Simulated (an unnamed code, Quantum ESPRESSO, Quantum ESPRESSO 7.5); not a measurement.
**Complex bands of KTaO3, cubic perovskite type, lattice constant set to 3.969 Å**

Wanted: the complex band structure of KTaO3, cubic perovskite type, lattice constant set to 3.969 Å, as for a tunnel barrier.

Main program and level: Quantum ESPRESSO 7.5; plane-wave DFT, LDA, JTH PAW pseudopotentials (cross-check by the unnamed code with PAW datasets).

### 1. The structure

It takes space group Pm-3m (No. 221, cubic). Conventional cell: a = 3.969 Å, b = 3.969 Å, c = 3.969 Å, α = 90.00°, β = 90.00°, γ = 90.00°. Nearest to K lie 12 O at 2.81 Å. Nearest to O lie 2 Ta at 1.98 Å and 4 K at 2.81 Å. Nearest to Ta lie 6 O at 1.98 Å. Farther neighbours and most contacts between anions are not listed.

### 2. SCF with pw.x

pwcond needs a cell whose third axis lies along the current and stands perpendicular to the other two.

The input, scf.in:

```
&control
  prefix = 'scf'
  outdir = './out'
  pseudo_dir = './pseudo'
  calculation = 'scf'
  tprnfor = .true.
/
&system
  ibrav = 0
  nat = 5
  ntyp = 3
  ecutwfc = 45
  ecutrho = 360
  occupations = 'fixed'
  nbnd = 24
/
&electrons
  conv_thr = 1e-09
  mixing_beta = 0.6
  electron_maxstep = 120
/
ATOMIC_SPECIES
  K   39.0983  K.LDA_PW-JTH.UPF
  O   15.9990  O.LDA_PW-JTH.UPF
  Ta  180.9479  Ta.LDA_PW-JTH.UPF
CELL_PARAMETERS angstrom
  3.96900000000000 0.00000000000000 0.00000000000000
  0.00000000000000 3.96900000000000 0.00000000000000
  0.00000000000000 0.00000000000000 3.96900000000000
ATOMIC_POSITIONS crystal
  K   0.000000000000 0.000000000000 0.000000000000
  O   0.500000000000 0.500000000000 0.000000000000
  Ta  0.500000000000 0.500000000000 0.500000000000
  O   0.500000000000 0.000000000000 0.500000000000
  O   0.000000000000 0.500000000000 0.500000000000
K_POINTS automatic
  6 6 6 0 0 0
```

Launch:

```console
OMP_NUM_THREADS=1 mpirun -n 2 pw.x -nk 2 -in scf.in > scf.out
```

The program printed:

```text
Program PWSCF v.7.5 starts
[citation notice left out]

     Parallel version (MPI & OpenMP), running on       2 processor cores
     Number of MPI processes:                 2
     Threads/MPI process:                     1

     MPI processes distributed on     1 nodes
[...]
Current dimensions of program PWSCF are:
     Max number of different atomic species (ntypx) = 10
     Max number of k-points (npk) =  40000
     Max angular momentum in pseudopotentials (lmaxx) =  4
     file K.LDA_PW-JTH.UPF: wavefunction(s)  3S 4S 3P 4P 0D renormalized
     file O.LDA_PW-JTH.UPF: wavefunction(s)  0S 2P 0P renormalized
     file Ta.LDA_PW-JTH.UPF: wavefunction(s)  5S 6S 5P 6P 5D 0D renormalized
     Message from routine setup:
     using ibrav=0 with symmetry is DISCOURAGED, use correct ibrav instead

     K-points division:     npool     =       2
     Subspace diagonalization in iterative solution of the eigenvalue problem:
     a serial algorithm will be used

     G-vector sticks info
     --------------------
     sticks:   dense  smooth     PW     G-vecs:    dense   smooth      PW
     Sum        1609     797    241                48501    17077    2945

     Using Slab Decomposition

     bravais-lattice index     =            0
     lattice parameter (alat)  =       7.5003  a.u.
     unit-cell volume          =     421.9295 (a.u.)^3
     number of atoms/cell      =            5
     number of atomic types    =            3
     number of electrons       =        40.00
     number of Kohn-Sham states=           24
     kinetic-energy cutoff     =      45.0000  Ry
     charge density cutoff     =     360.0000  Ry
     scf convergence threshold =      1.0E-09
     mixing beta               =       0.6000
     number of iterations used =            8  plain     mixing
     Exchange-correlation= SLA PW NOGX NOGC
                           (   1   4   0   0   0   0   0)

     celldm(1)=   7.500323  celldm(2)=   0.000000  celldm(3)=   0.000000
     celldm(4)=   0.000000  celldm(5)=   0.000000  celldm(6)=   0.000000

     crystal axes: (cart. coord. in units of alat)
               a(1) = (   1.000000   0.000000   0.000000 )
               a(2) = (   0.000000   1.000000   0.000000 )
               a(3) = (   0.000000   0.000000   1.000000 )

     reciprocal axes: (cart. coord. in units 2 pi/alat)
               b(1) = (  1.000000  0.000000  0.000000 )
               b(2) = (  0.000000  1.000000  0.000000 )
               b(3) = (  0.000000  0.000000  1.000000 )

     PseudoPot. # 1 for K  read from file:
     ./pseudo/K.LDA_PW-JTH.UPF
     Pseudo is Projector augmented-wave + core cor, Zval =  9.0
     Generated using ATOMPAW code
     Shape of augmentation charge: SINC**2
     Using radial grid of 1013 points,  5 beta functions with:
                l(1) =   0
                l(2) =   0
                l(3) =   1
                l(4) =   1
                l(5) =   2
     Q(r) pseudized with 0 coefficients

     PseudoPot. # 2 for O  read from file:
     ./pseudo/O.LDA_PW-JTH.UPF
     Pseudo is Projector augmented-wave + core cor, Zval =  6.0
     Generated using ATOMPAW code
     Shape of augmentation charge: SINC**2
     Using radial grid of  943 points,  4 beta functions with:
                l(1) =   0
                l(2) =   0
                l(3) =   1
                l(4) =   1
     Q(r) pseudized with 0 coefficients

     PseudoPot. # 3 for Ta read from file:
     ./pseudo/Ta.LDA_PW-JTH.UPF
     Pseudo is Projector augmented-wave + core cor, Zval = 13.0
     Generated using ATOMPAW code
     Shape of augmentation charge: SINC**2
     Using radial grid of 1120 points,  6 beta functions with:
                l(1) =   0
                l(2) =   0
                l(3) =   1
                l(4) =   1
                l(5) =   2
                l(6) =   2
     Q(r) pseudized with 0 coefficients

     atomic species   valence    mass     pseudopotential
     K                 9.00    39.09830     K ( 1.00)
     O                 6.00    15.99900     O ( 1.00)
     Ta               13.00   180.94790     Ta( 1.00)

     48 Sym. Ops., with inversion, found

   Cartesian axes

     site n.     atom                  positions (alat units)
         1        K      tau(   1) = (   0.0000000   0.0000000   0.0000000  )
         2        O      tau(   2) = (   0.5000000   0.5000000   0.0000000  )
         3        Ta     tau(   3) = (   0.5000000   0.5000000   0.5000000  )
         4        O      tau(   4) = (   0.5000000   0.0000000   0.5000000  )
         5        O      tau(   5) = (   0.0000000   0.5000000   0.5000000  )

     number of k points=    20
                       cart. coord. in units 2pi/alat
        k(    1) = (   0.0000000   0.0000000   0.0000000), wk =   0.0092593
        k(    2) = (   0.0000000   0.0000000   0.1666667), wk =   0.0555556
        k(    3) = (   0.0000000   0.0000000   0.3333333), wk =   0.0555556
        k(    4) = (   0.0000000   0.0000000  -0.5000000), wk =   0.0277778
        k(    5) = (   0.0000000   0.1666667   0.1666667), wk =   0.1111111
        k(    6) = (   0.0000000   0.1666667   0.3333333), wk =   0.2222222
        k(    7) = (   0.0000000   0.1666667  -0.5000000), wk =   0.1111111
        k(    8) = (   0.0000000   0.3333333   0.3333333), wk =   0.1111111
        k(    9) = (   0.0000000   0.3333333  -0.5000000), wk =   0.1111111
        k(   10) = (   0.0000000  -0.5000000  -0.5000000), wk =   0.0277778
[...]
k(   20) = (  -0.5000000  -0.5000000  -0.5000000), wk =   0.0092593

     Dense  grid:    48501 G-vectors     FFT dimensions: (  45,  45,  45)

     Smooth grid:    17077 G-vectors     FFT dimensions: (  36,  36,  36)

     Estimated max dynamical RAM per process >     115.98 MB

     Estimated total dynamical RAM >     220.12 MB

     Check: negative core charge=   -0.000004

     Initial potential from superposition of free atoms

     starting charge      39.9836, renormalised to      40.0000
     Starting wfcs are   55 randomized atomic wfcs
     Checking if some PAW data can be deallocated...

     total cpu time spent up to now is        2.0 secs

     per-process dynamical memory:    46.8 Mb

     Self-consistent Calculation

     iteration #  1     ecut=    45.00 Ry     beta= 0.60
     Davidson diagonalization with overlap
     ethr =  1.00E-02,  avg # of iterations =  2.4

     total cpu time spent up to now is        2.7 secs

     total energy              =    -940.62241522 Ry
     estimated scf accuracy    <       1.69236582 Ry

     iteration #  2     ecut=    45.00 Ry     beta= 0.60
[...]
total energy              =    -940.83800324 Ry
     estimated scf accuracy    <       2.87001502 Ry

     iteration #  3     ecut=    45.00 Ry     beta= 0.60
[...]
total energy              =    -941.43312315 Ry
     estimated scf accuracy    <       0.04250117 Ry

     iteration #  4     ecut=    45.00 Ry     beta= 0.60
[...]
total energy              =    -941.42689958 Ry
     estimated scf accuracy    <       0.02264253 Ry

     iteration #  5     ecut=    45.00 Ry     beta= 0.60
[...]
total energy              =    -941.43373185 Ry
     estimated scf accuracy    <       0.00593679 Ry

     iteration #  6     ecut=    45.00 Ry     beta= 0.60
[...]
total energy              =    -941.43357932 Ry
     estimated scf accuracy    <       0.00128507 Ry

     iteration #  7     ecut=    45.00 Ry     beta= 0.60
[...]
total energy              =    -941.43384419 Ry
     estimated scf accuracy    <       0.00000564 Ry

     iteration #  8     ecut=    45.00 Ry     beta= 0.60
[...]
total energy              =    -941.43384321 Ry
     estimated scf accuracy    <       0.00005307 Ry

     iteration #  9     ecut=    45.00 Ry     beta= 0.60
[...]
total energy              =    -941.43385102 Ry
     estimated scf accuracy    <       0.00000056 Ry

     iteration # 10     ecut=    45.00 Ry     beta= 0.60
[...]
total energy              =    -941.43385116 Ry
     estimated scf accuracy    <       0.00000049 Ry

     iteration # 11     ecut=    45.00 Ry     beta= 0.60
[...]
total energy              =    -941.43385120 Ry
     estimated scf accuracy    <       0.00000005 Ry

     iteration # 12     ecut=    45.00 Ry     beta= 0.60
[...]
End of self-consistent calculation

          k = 0.0000 0.0000 0.0000 (  2109 PWs)   bands (ev):

   -58.9253 -25.4351 -25.4351 -25.4351 -18.3523  -8.7786  -8.0368  -8.0368
    -2.1180  -2.1180  -2.1180   6.1097   6.1097   6.1097   7.4419   7.4419
     7.4419   7.9182   7.9182   7.9182  10.6039  10.6039  10.6039  15.0286

          k = 0.0000 0.0000 0.1667 (  2140 PWs)   bands (ev):

   -58.9252 -25.4597 -25.4342 -25.4342 -18.3439  -8.7099  -8.0303  -7.8752
    -2.1072  -2.1072  -2.0752   5.4255   6.0698   6.0698   7.0259   7.0259
     7.2183   7.3092   7.8002   7.8002  10.6446  11.4402  11.4402  15.4908

          k = 0.0000 0.0000 0.3333 (  2156 PWs)   bands (ev):

   -58.9248 -25.5080 -25.4324 -25.4324 -18.3271  -8.6766  -8.0172  -7.3837
    -2.0855  -2.0855  -1.9882   3.8247   5.9758   5.9758   6.4086   6.4086
     6.5467   7.0623   7.7142   7.7142  10.7290  12.8688  12.8688  15.5027

          k = 0.0000 0.0000-0.5000 (  2104 PWs)   bands (ev):

   -58.9246 -25.5317 -25.4313 -25.4313 -18.3188  -8.6860  -8.0107  -7.0685
    -2.0746  -2.0746  -1.9440   3.0180   5.9088   5.9088   6.1878   6.1878
     6.3253   6.9467   7.6836   7.6836  10.7729  13.5808  13.5808  15.5101

          k = 0.0000 0.1667 0.1667 (  2155 PWs)   bands (ev):

   -58.9250 -25.4590 -25.4583 -25.4333 -18.3366  -8.6105  -7.9257  -7.8350
    -2.1220  -2.0943  -2.0338   5.3132   5.4775   6.0226   6.2504   6.7761
     7.1635   7.3479   7.5358   7.6329  11.3964  11.5433  11.9642  15.7228

          k = 0.0000 0.1667 0.3333 (  2134 PWs)   bands (ev):

   -58.9246 -25.5067 -25.4565 -25.4313 -18.3219  -8.5362  -7.8859  -7.3971
    -2.1053  -2.0683  -1.9960   3.8200   5.1765   5.6033   5.9106   6.2679
     6.8428   7.2664   7.3666   7.6277  11.5316  12.8904  13.1366  15.9940

[...]
highest occupied, lowest unoccupied level (ev):     8.5447   10.6039

!    total energy              =    -941.43385121 Ry
     total all-electron energy =      -941.433851 Ry
     estimated scf accuracy    <          5.5E-10 Ry

     The total energy is the sum of the following terms:
     one-electron contribution =     -64.76436696 Ry
     hartree contribution      =      57.70325934 Ry
     xc contribution           =     -56.35540427 Ry
     ewald contribution        =    -208.37282111 Ry
     one-center paw contrib.   =    -669.64451821 Ry

     convergence has been achieved in  12 iterations

     Forces acting on atoms (cartesian axes, Ry/au):

     atom    1 type  1   force =     0.00000000    0.00000000    0.00000000
     atom    2 type  2   force =     0.00000000    0.00000000    0.00000000
     atom    3 type  3   force =     0.00000000    0.00000000    0.00000000
     atom    4 type  2   force =     0.00000000    0.00000000    0.00000000
     atom    5 type  2   force =     0.00000000    0.00000000    0.00000000

     Total force =     0.000000     Total SCF correction =     0.000000

[...]
=------------------------------------------------------------------------------=
   JOB DONE.
=------------------------------------------------------------------------------=
```

The job ended after 14 s (2 MPI ranks of Intel Xeon Platinum 8488C (Sapphire Rapids), shared host; peak memory 0.34 GiB).

Read from the output:

- free energy: -12808.8601 eV
- valence top, on the run's zero: 8.545 eV
- conduction bottom, on the run's zero: 10.60 eV
- gap by band count: 2.059 eV

The program's own clock; routines nest. Time by routine:

```tsv
routine	wall time (s)	calls
PWSCF	12.17	1
electrons	9.97	1
c_bands	5.39	12
cegterg	4.93	120
h_psi	3.94	545
vloc_psi	3.39	545
fftw	3.38	18850
sum_band	2.41	12
init_run	1.68	1
newd	1.55	13
PAW_pot	0.64	13
wfcinit	0.59	1
hinit0	0.54	1
calbec	0.4	705
```

The run needed 12 iterations to bring the estimated error under 1e-09 Ry.

(Continued in part 2 of 4.)

[Logs are printed without paths, hosts, clocks, repeated set-up lines and the standing remarks that a program may print on its own settings, such as how far it seeks lower states.]

[Hosts, paths, dates, database ids (printed as entryN), source tags and the programs' standing remarks are cut or masked in the printed files.]

[Maps of the electrostatic potential energy from the unnamed code leave out the sawtooth potential of an applied field or a dipole correction, so their vacuum need not be flat; planar profiles and work functions include it.]
